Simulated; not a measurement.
# Nb2CS2 MXene monolayer in a perpendicular field, part 2 of 2

Wanted: the out-of-plane response of the Nb2CS2 MXene monolayer. A positive field points along +c.

Plane-wave DFT, PBE-D3(BJ), built-in PAW.

So far. Step 2 (Relaxation): The lattice constant a goes from 3.151 to 3.251 Å.

## (3) Single point, field 0

A sawtooth potential applies the field, turning back in the middle of the vacuum. With the dipole correction the typed value is the field outside the slab. The induced dipole is small, so the SCF threshold is tight.

The cell differs from the one that the last finished run ended in (c 42.992 → 23.663 Å).

The input, input.yaml:

```yaml
crystal:
  lattice:
    - [3.2509117664, 0.0, 0.0]
    - [-1.6254558832, 2.8153721751, 0.0]
    - [0.0, 0.0, 23.6633650378]
  atoms:
    - { symbol: S, position: [0.3333333333, 0.6666666667, 0.3803347489] }
    - { symbol: Nb, position: [0.6666666667, 0.3333333333, 0.4496731034] }
    - { symbol: C, position: [0.0, 0.0, 0.5] }
    - { symbol: Nb, position: [0.3333333333, 0.6666666667, 0.5503268966] }
    - { symbol: S, position: [0.6666666667, 0.3333333333, 0.6196652511] }
kpoints:
  mp_grid: { grid: [18, 18, 1] }
  band_path:
    path: [[0, 0, 0], [0.5, 0, 0], [0.33333333, 0.33333333, 0], [0, 0, 0]]
    npoints: 16
hamiltonian:
  xc: pbe
  dispersion: d3bj
scf:
  occupations: { method: fermi_dirac, width: 0.02585 }
  convergence: { dr2_threshold: 1.0e-10 }
efield:
  axis: 3
  dipole_correction: true
  ramp_position: 0.97
  ramp_width: 0.06
  amplitude: 0
output:
  dos: { projected: true, e_range: [-6, 5] }
  write_potential: true
  write_density: true
  volumetric_format: npy
  elf: true
```

Command:

```
$ dft run input.yaml --threads 2 --pin off --max-ram 3072MiB --backend cpu --events-out ev --progress --plain --runs-dir out
```

Numbers of over 12 decimals in the logs are rounded to 6 here.

Output:

```text
[...]
Crystal: 5 atoms, lattice volume = 216.580 Å³
Basis set: ecut = 420 eV, 4279 PW (Γ)
Bands: 26, of which v1, the nominal top of the filled ones, is band 21 counted from 1 (20 counted from 0)
Symmetry: 6 space group operations
k-points: 37 of 324 (time reversal used)
[...]
SCF iter   1: F=—  HF=-11166.032105 eV  |F-HF|=—  |Δ(HF+E_count)|=         —  Δρ=1.81e-3  dr2=7.29e-3  ethr=1.77e-3  p=0.000 e·Å  D=7.69e-14 V/Å  ΔV_dip=-0.00 eV  dr2_dipole=1.76e-8  V_vac-E_F(+/−)=5.65/5.65 eV  ⟨swp⟩=9.5  Hψ=5933  notcnv=0
efield: sawtooth ramp at fractional position 0.9700 (set: `efield.ramp_position`, or a place that a band, a saddle search or an elastic batch's reference lends), width 0.0600; the density the first Hamiltonian is built on has a dipole p = 0.000 e·Å; the dipole correction subtracts the counter field D = 7.69e-14 V/Å, which shifts the + side's vacuum level by -0.00 eV against the − side's; the planar-averaged density in the ramp window peaks in size at 1.5e-5 e/Å³
[...]
SCF iter   2: F=—  HF=-11166.036041 eV  |F-HF|=—  |Δ(HF+E_count)|=   3.94e-3  Δρ=9.44e-4  dr2=1.08e-2  ethr=1.73e-5  p=-0.000 e·Å  D=-2.27e-5 V/Å  ΔV_dip=0.00 eV  dr2_dipole=4.81e-8  V_vac-E_F(+/−)=5.70/5.70 eV  ⟨swp⟩=2.8  Hψ=2259  notcnv=0  defer=18
[...]
SCF iter  10: F=-11166.034659 eV  HF=-11166.034659 eV  |F-HF|=2.36e-11  |Δ(HF+E_count)|=  2.36e-11  Δρ=5.26e-8  dr2=1.41e-11  ethr=1.00e-12  p=0.000 e·Å  D=6.66e-8 V/Å  ΔV_dip=-0.00 eV  dr2_dipole=5.68e-16  V_vac-E_F(+/−)=5.64/5.64 eV  ⟨swp⟩=2.0  Hψ=1883  notcnv=0
SCF 1 converged in 10 iterations: F = -11166.034659 eV  dr2 = 1.41e-11
[...]
NSCF: frozen V_eff on 49 k-points
efield: sawtooth ramp at fractional position 0.9700 (kept from the solve that this one continues, or follows in the run), width 0.0600; the density the first Hamiltonian is built on has a dipole p = 0.000 e·Å; the dipole correction subtracts the counter field D = 6.66e-8 V/Å, which shifts the + side's vacuum level by -0.00 eV against the − side's; the planar-averaged density in the ramp window peaks in size at 6.1e-7 e/Å³
WARN: The output density's exchange-correlation potential varies sharply where the density is thin. Do not read a vacuum level from v_tot or v_xc, or from such a field of the output density. On a cell that repeats whose density bears no net charge and no dipole along the vacuum's axis use v_es (v_loc + v_h of the components); under efield.dipole_correction with no amplitude use v_es + v_field, which holds any externa [...]
SCF converged after 10 iterations
Free energy (F): -11166.034659 eV
[...]
Internal energy: -11166.032505 eV  (E = F + TS)
E sigma→0 (E₀):  -11166.033582 eV
Entropy (-TS):   -0.002154 eV (-0.431 meV/atom)
Fermi energy:    0.944085 eV
Dipole field:    D = 0.000000 V/Å  (p = 0.000000 e·Å, saw-weighted, corrected)
Work function:   Φ+ = 5.6351 eV   Φ− = 5.6351 eV
Levels:          The Fermi level and band energies are counted from a zero that moves with the ramp; work functions are not
[...]
--- Band table (eV; the first three rows and the last of 37) ---
  k-point 0: bands = [... 17 lower, -1.0036, 0.2444, 0.2444, 0.7587, 1.0027, 1.0027, 2.4470, 2.4470, ... 1 higher]
  k-point 1: bands = [... 17 lower, -0.7439, -0.0179, 0.0457, 0.6045, 1.1567, 1.2203, 2.4468, 2.5159, ... 1 higher]
  k-point 2: bands = [... 17 lower, -0.8425, -0.4523, -0.2576, 0.3674, 1.3391, 1.4777, 2.4831, 2.7617, ... 1 higher]
  k-point 36: bands = [... 17 lower, -2.4340, -2.2355, -2.2355, 1.7652, 1.9200, 1.9200, 3.5719, 3.5719, ... 1 higher]
```

It took 6.6 s on 2 threads of AMD EPYC 9R45, shared host; peak memory 0.62 GiB; 13 s of CPU time.

This step gave:

| Property | Result |
| --- | --- |
| energy at zero smearing | -11166.0336 eV |
| work function, upper face | 5.635 eV |
| dipole along the normal | 1.17e-7 e·Å |

Running mean over a fixed 2.5 Å (it still follows the layers) of the planar mean; the ramp of the sawtooth is left out. The electron's electrostatic potential energy less the Fermi level by z:

z (Å), electron's electrostatic potential energy less the Fermi level (eV) and a bar from the least value:
```
      3.0        5.6 ##############################
      3.5        5.6 ##############################
      4.0        5.6 ##############################
      4.5        5.6 ##############################
      5.0        5.6 ##############################
      5.5        5.6 ##############################
      6.0        5.6 ##############################
      6.5        5.5 ##############################
      7.0        5.0 #############################
      7.5        3.3 ##########################
      8.0        0.8 ######################
      8.5       -1.6 ##################
      9.0       -4.5 ##############
      9.5       -8.6 #######
     10.0      -11.1 ###
     10.5      -11.6 ##
     11.0      -12.2 #
     11.5      -13.0 
     12.0      -13.1 
     12.5      -12.5 #
     13.0      -11.8 ##
     13.5      -11.3 ###
     14.0       -9.8 #####
     14.5       -5.8 ############
     15.0       -2.3 #################
     15.5        0.0 #####################
     16.0        2.5 #########################
     16.5        4.6 ############################
     17.0        5.4 ##############################
     17.5        5.6 ##############################
     18.0        5.6 ##############################
     18.5        5.6 ##############################
     19.0        5.6 ##############################
     19.5        5.6 ##############################
     20.0        5.6 ##############################
     20.5        5.6 ##############################
```

The density of states has structure finer than the step of the table below, so its rows give means over 0.25 eV, whole bins alone (the curve runs from -6 to 1.91 eV). Peaks (eV: height): -5.170: 9.23, -5.120: 8.87, -4.570: 13.8, -4.370: 10.2, -4.290: 12.2, -3.740: 8.38, -1.950: 8.84.

The density of states by energy, zero at the Fermi level; means over each step:

| energy (eV) | density of states (states/eV a cell) |
| --- | --- |
| -5.75 | 1.96 |
| -5.50 | 2.36 |
| -5.25 | 2.53 |
| -5.00 | 4.12 |
| -4.75 | 2.08 |
| -4.50 | 7.09 |
| -4.25 | 6.86 |
| -4.00 | 5.10 |
| -3.75 | 4.37 |
| -3.50 | 2.93 |
| -3.25 | 3.52 |
| -3.00 | 3.85 |
| -2.75 | 3.61 |
| -2.50 | 3.87 |
| -2.25 | 5.61 |
| -2.00 | 5.01 |
| -1.75 | 2.29 |
| -1.50 | 1.29 |
| -1.25 | 2.08 |
| -1.00 | 1.85 |
| -0.75 | 1.60 |
| -0.50 | 1.77 |
| -0.25 | 0.801 |
| 0.00 | 1.10 |
| 0.25 | 1.99 |
| 0.50 | 1.67 |
| 0.75 | 1.37 |
| 1.00 | 1.55 |
| 1.25 | 1.52 |
| 1.50 | 3.33 |
| 1.75 | 3.79 |

Projected DOS per atom over height of the atomic layer and energy from the Fermi level. Layers: S Nb C Nb S from below.

Ten even steps from '0' (0.09 states/eV) to '9' (2.21 states/eV), each cell a mean:
```
06160
03030
02020
01010
12021
00000
01010
11011
21012
10001
42024
73137
52025
42024
32023
33133
23532
57975
12221
33333
01210
01210
```
Columns: height of the atomic layer (Å) from 9 to 14.7 (not evenly spaced); rows upwards: energy from the Fermi level (eV) from -5.96 to 1.87.

Electronic bands along the path, in eV, zero at the Fermi level:

| point | band 18 | band 19 | band 20 | band 21 | band 22 | band 23 | band 24 | band 25 |
| --- | --- | --- | --- | --- | --- | --- | --- | --- |
| Γ | -1.95 | -0.70 | -0.70 | -0.19 | 0.06 | 0.06 | 1.50 | 1.50 |
| halfway | -2.18 | -1.85 | -1.45 | -1.39 | 0.79 | 1.12 | 1.72 | 2.45 |
| M | -2.25 | -2.20 | -2.02 | -1.18 | 1.49 | 2.08 | 2.69 | 2.88 |
| halfway | -3.03 | -2.74 | -2.45 | -0.57 | 1.64 | 1.94 | 2.20 | 2.99 |
| K | -3.38 | -3.18 | -3.18 | 0.82 | 0.98 | 0.98 | 2.63 | 2.63 |
| halfway | -2.75 | -2.05 | -2.02 | -0.35 | -0.16 | 1.80 | 2.17 | 2.53 |
| Γ | -1.95 | -0.70 | -0.70 | -0.19 | 0.06 | 0.06 | 1.50 | 1.50 |

ELF in the ca plane at fractional y = 0.333, with atoms of Nb and S within 0.2 Å of it. It is the smooth field of the valence electrons, not physical close to the nuclei.

Values, 5 rows by 16 columns, each cell a mean:
```
0.00 0.00 0.00 0.00 0.00 0.02 0.21 0.37 0.47 0.46 0.29 0.23 0.72 0.82 0.61 0.09
0.00 0.00 0.00 0.00 0.00 0.00 0.04 0.13 0.55 0.56 0.20 0.35 0.52 0.61 0.78 0.18
0.00 0.00 0.00 0.00 0.00 0.03 0.21 0.37 0.48 0.47 0.28 0.24 0.72 0.81 0.62 0.09
0.00 0.00 0.00 0.00 0.01 0.15 0.61 0.73 0.31 0.37 0.43 0.23 0.36 0.39 0.12 0.01
0.00 0.00 0.00 0.00 0.01 0.15 0.63 0.74 0.32 0.38 0.43 0.23 0.33 0.36 0.10 0.01
```
Columns run along c (16.0 Å, from fractional 0.08 to 0.75 of the cell), rows up along a (3.3 Å). Atoms in or near the plane, at fractional coordinates: Nb at (0.45, 0.67), S at (0.62, 0.67).

Valence density in the ca plane at fractional y = 0.333, with atoms of Nb and S within 0.2 Å of it. It is the smooth field of the valence electrons, not physical close to the nuclei.

Ten steps, logarithmic in the rise over the least value, from '0' (0.0 e/Å³) to '9' (5.0 e/Å³), each cell a mean:
```
00000000000001233446776444334456653200000000
00000000000000123368998533334566665310000000
00000000000000122369999633334565565310000000
00000000000001123368998533334566665310000000
00000000000001234446775444444456553200000000
00000000000012345444444455554444332100000000
00000000000012345543334555565433221000000000
00000000000012344444444454554444432100000000
```
Columns run along c (16.0 Å, from fractional 0.14 to 0.81 of the cell), rows up along a (3.3 Å). Atoms in or near the plane, at fractional coordinates: Nb at (0.45, 0.67), S at (0.62, 0.67).

Electrostatic potential energy in the ca plane at fractional y = 0.333, with atoms of Nb and S within 0.2 Å of it. With pseudopotentials it is smooth inside the atoms' cores, unlike the true potential.

Ten even steps from '0' (-44 eV) to '9' (7 eV), each cell a mean:
```
99999999999999999874225788888875579999999999
99999999999999999840000588888731137999999999
99999999999999999730000488998622316999999999
99999999999999999851001688888731137999999999
99999999999999998875335788878876579999999999
99999999999999988888778887656788999999999999
99999999999999877888888887656789999999999999
99999999999999988888778887767888899999999999
```
Columns run along c (16.0 Å, from fractional 0.14 to 0.81 of the cell; values clipped at the 3rd and 97th percentile), rows up along a (3.3 Å). Atoms in or near the plane, at fractional coordinates: Nb at (0.45, 0.67), S at (0.62, 0.67).

The work function of the upper face is 5.64 eV.

## (4) Single point, field 0.1 V/Å

Edit input.yaml of step 3 so:

```diff
@@ -27,5 +27,4 @@
   ramp_width: 0.06
-  amplitude: 0
+  amplitude: 0.1
 output:
-  dos: { projected: true, e_range: [-6, 5] }
   write_potential: true
@@ -33,2 +32 @@
   volumetric_format: npy
-  elf: true
```

Output:

```text
[...]
Crystal: 5 atoms, lattice volume = 216.580 Å³
Basis set: ecut = 420 eV, 4279 PW (Γ)
Bands: 26, of which v1, the nominal top of the filled ones, is band 21 counted from 1 (20 counted from 0)
Symmetry: 6 space group operations
k-points: 37 of 324 (time reversal used)
[...]
k-point 0: bands = [... 17 lower, -1.0039, 0.2440, 0.2440, 0.7584, 1.0024, 1.0024, 2.4467, 2.4467, ... 1 higher]
  k-point 1: bands = [... 17 lower, -0.7442, -0.0182, 0.0454, 0.6042, 1.1564, 1.2199, 2.4464, 2.5156, ... 1 higher]
  k-point 2: bands = [... 17 lower, -0.8428, -0.4526, -0.2579, 0.3672, 1.3387, 1.4773, 2.4828, 2.7614, ... 1 higher]
  k-point 36: bands = [... 17 lower, -2.4270, -2.2481, -2.2233, 1.7649, 1.9180, 1.9214, 3.5700, 3.5733, ... 1 higher]
[key lines of the parts left out:]
SCF converged after 13 iterations
Free energy (F): -11166.036569 eV
Fermi energy:    0.943751 eV
Dipole field:    D = 0.031918 V/Å  (p = 0.038202 e·Å, saw-weighted, corrected)
```

Elapsed: 7.4 s, on 2 threads; peak memory 0.57 GiB; 14 s of CPU time.

The dipole is 0.0382 e·Å.

## (5) Single point, field -0.1 V/Å

Edit input.yaml of step 4 so:

```diff
@@ -27,3 +27,3 @@
   ramp_width: 0.06
-  amplitude: 0.1
+  amplitude: -0.1
 output:
```

Output:

```text
[...]
Crystal: 5 atoms, lattice volume = 216.580 Å³
Basis set: ecut = 420 eV, 4279 PW (Γ)
Bands: 26, of which v1, the nominal top of the filled ones, is band 21 counted from 1 (20 counted from 0)
Symmetry: 6 space group operations
k-points: 37 of 324 (time reversal used)
[...]
k-point 0: bands = [... 17 lower, -1.0039, 0.2440, 0.2440, 0.7584, 1.0024, 1.0024, 2.4467, 2.4467, ... 1 higher]
  k-point 1: bands = [... 17 lower, -0.7442, -0.0182, 0.0454, 0.6042, 1.1564, 1.2199, 2.4464, 2.5156, ... 1 higher]
  k-point 2: bands = [... 17 lower, -0.8428, -0.4526, -0.2579, 0.3672, 1.3387, 1.4773, 2.4828, 2.7614, ... 1 higher]
  k-point 36: bands = [... 17 lower, -2.4270, -2.2481, -2.2233, 1.7649, 1.9180, 1.9214, 3.5700, 3.5733, ... 1 higher]
[key lines of the parts left out:]
SCF converged after 13 iterations
Free energy (F): -11166.036569 eV
Fermi energy:    0.943751 eV
Dipole field:    D = -0.031917 V/Å  (p = -0.038201 e·Å, saw-weighted, corrected)
```

Run time: 7.7 s. Hardware: 2 threads; peak memory 0.59 GiB; 15 s of CPU time.

The dipole is -0.0382 e·Å.

## (6) Response, atoms held

This step: plane-wave DFT, PBE-D3(BJ), built-in PAW; response to a field along the normal, atoms held.

The dipoles give the slope, and the difference of two potentials shows where the field is screened.

This step gave:

```
equivalent conductor thickness p/(ε₀AE) : 7.553 Å
distance between the outer atoms        : 5.663 Å
```

Dipole of the cell against applied field:

| applied field (V/Å) | dipole of the cell (e·Å) |
| --- | --- |
| -0.1000 | -0.0382 |
| 0.0000 | 1.2e-7 |
| 0.1000 | 0.0382 |

Local field over the applied field, running mean. From the potentials at -0.1 and 0.1 V/Å; running mean over 2.5 Å. Table of local field over applied field by z:

z (Å), local field over applied field and a bar:
```
     4.14      1.000 ##############################
     4.58      0.999 ##############################
     5.03      0.997 ##############################
     5.32      0.994 ##############################
     5.77      0.985 ##############################
     6.21      0.961 #############################
     6.66      0.906 ###########################
     7.10      0.805 ########################
     7.39      0.713 #####################
     7.84      0.559 ################
     8.28      0.398 ###########
     8.73      0.246 #######
     9.17      0.132 ###
     9.61      0.067 #
     9.91      0.046 #
    10.35      0.031 
    10.80      0.029 
    11.24      0.032 
    11.68      0.030 
    11.98      0.030 
    12.42      0.032 
    12.87      0.029 
    13.31      0.031 
    13.75      0.046 #
    14.05      0.067 #
    14.49      0.132 ###
    14.94      0.246 #######
    15.38      0.398 ###########
    15.82      0.559 ################
    16.27      0.713 #####################
    16.56      0.805 ########################
    17.01      0.906 ###########################
    17.45      0.961 #############################
    17.90      0.985 ##############################
    18.34      0.994 ##############################
    18.63      0.997 ##############################
    19.08      0.999 ##############################
    19.52      1.000 ##############################
```

Electrons, planar mean, per unit field. Induced electron density against z:

| z (Å) | induced electron density (e/Å³ per V/Å) |
| --- | --- |
| 4.5 | 3.1e-6 |
| 5.0 | 1.0e-5 |
| 5.5 | 3.5e-5 |
| 6.0 | 1.1e-4 |
| 6.5 | 3.3e-4 |
| 7.0 | 9.3e-4 |
| 7.5 | 0.00225 |
| 8.0 | 0.00368 |
| 8.5 | 0.00231 |
| 9.0 | 9.4e-4 |
| 9.5 | 5.0e-4 |
| 10.0 | -6.0e-4 |
| 10.5 | 1.7e-4 |
| 11.0 | 8.2e-5 |
| 11.5 | 1.2e-4 |
| 12.0 | -7.0e-5 |
| 12.5 | -1.6e-5 |
| 13.0 | -4.4e-4 |
| 13.5 | 6.0e-4 |
| 14.0 | -2.8e-5 |
| 14.5 | -0.00102 |
| 15.0 | -0.00150 |
| 15.5 | -0.00363 |
| 16.0 | -0.00281 |
| 16.5 | -0.00127 |
| 17.0 | -4.7e-4 |
| 17.5 | -1.6e-4 |
| 18.0 | -5.1e-5 |
| 18.5 | -1.6e-5 |
| 19.0 | -4.6e-6 |
| 19.5 | -1.3e-6 |

By hand: between -0.1 and 0.1 V/Å the dipole changes by 0.07640 e·Å, a slope of 0.3820 e·Å²/V. A perfect conductor of thickness t has p = ε₀AEt, so t = 180.95 × 0.3820 / 9.153 = 7.55 Å (e/ε₀ = 180.95 V·Å, A in Å²).

The induced dipole is that of a conductor 7.55 Å thick.

## (7) Outcome

* gap without field: none
* work function, upper face: 5.64 eV
* equivalent conductor thickness, atoms held: 7.55 Å

What this shows: The induced dipole equals that of a perfect conductor 7.55 Å thick, while the outer atoms lie 5.66 Å apart. There is no gap over 0.03 eV, with or without the field. The main runs have no spin polarisation; a magnetic state could lie lower and would change these results. Spin-orbit coupling is left out. The MXene's terminations sit over the metal atoms of its far layer; the site over carbon or nitrogen, which some compounds prefer, was not run.

[Logs are printed without paths, hosts, clocks, repeated set-up lines and the standing remarks that a program may print on its own settings, such as how far it seeks lower states.]

[Hosts, paths, dates, database ids (printed as entryN), source tags and the programs' standing remarks are cut or masked in the printed files.]

[Maps of the electrostatic potential energy from the program leave out the sawtooth potential of an applied field or a dipole correction, so their vacuum need not be flat; planar profiles and work functions include it.]

[The density of states shown here was stored with 400 of the rows of the run's finer table, so its peaks can read low, often by over a quarter, or be missed, and its means over a window can be off by a tenth or more.]
